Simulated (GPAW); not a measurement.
Records of electronic-structure calculations.

Ballistic transport through a W chain with one Li atom in line, from relaxation to T(E). The cell holds 17 atoms: 16 W and 1 Li. Its edges and angles: a = 9.000 Å, b = 9.000 Å, c = 38.702 Å, α = 90.0°, β = 90.0°, γ = 90.0°. Regions: left lead, 8 atoms (8 W); channel, 1 atom (1 Li); right lead, 8 atoms (8 W). Vacuum lies along a and b. The structure is stacked along c, and the current runs across the ab planes. The calculation used GPAW LCAO, PAW setups; Landauer transmission from Green's functions with principal layers (ASE), zero bias (and 2 further levels or steps) in GPAW 26.7.0, with DZP basis, PBE, grid spacing 0.2 Å, smearing width 0.1 eV, energies (-2, 2, 0.025) eV, broadening 0.0001 eV, 1×1×2 SCF mesh, 10 k-points along the leads, period 11.25 Å, temperature 300 K, bias (0.1, 0.2, 0.5, 1, 1.5, 2) V in one of its runs. The conductance is 0.263 G₀ and the transmission at the Fermi level, mean of the spins is 0.262. It took 7 runs, 27 min in all on 1 thread of Arm Neoverse V2, shared host (the runs of this entry). In the dzp basis the junction conducts 0.263 G₀ at 300 K, with T = 0.262 a spin at the Fermi level; the szp basis reaches that conductance within 10 %. Relaxation moved atoms by up to 0.12 Å and took the conductance from 0.326 to 0.263 G₀, as a ratio a smaller change than the step from dzp to the minimal basis. The leads kept an estimated spacing and the cell its length, so the junction may be under some tension or compression. The geometry comes from the orbital basis, which tends to overbind, and kept the symmetry of the start, so a structure of lower symmetry may lie lower. The run had no spin polarisation, so a magnetic state, which chains and small molecules with open shells often have, wasn't tested. Spin-orbit coupling is left out, which matters for the heavy atoms here. The currents use the zero-bias T(E) throughout, which holds only while the bias is small against the distance to the nearest feature.

[Hosts, paths, dates, database ids (printed as entryN), source tags and the programs' standing remarks are cut or masked in the printed files.]
